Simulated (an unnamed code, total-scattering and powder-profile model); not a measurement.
# The PDF of Al₃MoAu

Space group I4mm (no. 107), a = 3.7283 Å, c = 12.7117 Å.

| site | atom | x | y | z |
| --- | --- | --- | --- | --- |
| 2a | Au | 1/2 | 1/2 | 0.1256 |
| 2a | Mo | 1/2 | 1/2 | 0.4398 |
| 4b | Al | 0 | 1/2 | 0.2741 |
| 2a | Al | 0 | 0 | 0.4289 |

A made-up structure: cell and coordinates come from a PBE relaxation of a made-up starting structure.

Simulated PDF in the usual small-box form: Gaussian pair peaks weighted by bi bj/⟨b⟩² (atomic numbers for X-rays), the baseline −4πρ₀r, resolution damping and a Fourier cut at Qmax. Settings: X-ray weights (bi = Z), Uiso Au 0.0046, Mo 0.0061, Al 0.007 Å², Qmax 20 Å⁻¹, Qdamp 0.02 Å⁻¹, Qbroad 0.02 Å⁻¹, δ₂ 1 Å², r up to 12.0 Å.

Predict G(r) up to 12 Å.

| maximum (Å) | G (Å⁻²) | heaviest pairs near it |
| --- | --- | --- |
| 2.65 | 2.9 | Au–Al 2.501 to 2.653 Å, 5 per Au on average; Mo–Al 2.640 Å, 4 per Mo on average; Al–Al 2.636 to 2.711 Å, 5.3 per Al on average |
| 3.65 | 6.1 | Au–Mo 3.539 Å, 4 per Au on average; Au–Au 3.728 Å, 4 per Au on average; Mo–Mo 3.728 Å, 4 per Mo on average |

Weights bi bj/⟨b⟩² an atom pair: Au–Au 6.09, Au–Mo 3.24, Au–Al 1.00, Mo–Mo 1.72, Mo–Al 0.53, Al–Al 0.17.

Further pairs under 3.3 Å, not among the heaviest above: Mo–Al 2.814 Å, 4 per Mo.

Maxima of clear prominence from the shortest distance on, r in Å (G in Å⁻²): 2.65 (2.9), 3.65 (6.1), 4.60 (3.2), 5.34 (2.2), 5.94 (1.1), 6.35 (2.0), 6.94 (5.4), 7.42 (-1.6), 7.95 (-0.1), 8.32 (4.2), 8.68 (8.7), 9.40 (0.3), 10.20 (4.3), 10.61 (-0.6), 11.44 (7.6), 11.90 (1.7).

The run (unnamed code, cell relaxation, PBE, Al3MoAu, 5 atoms, k-mesh 9×9×9, cutoff 420 eV) took 54 s on 4 threads of Arm Neoverse V1, shared host.

[A formula made up here can match a known compound.]
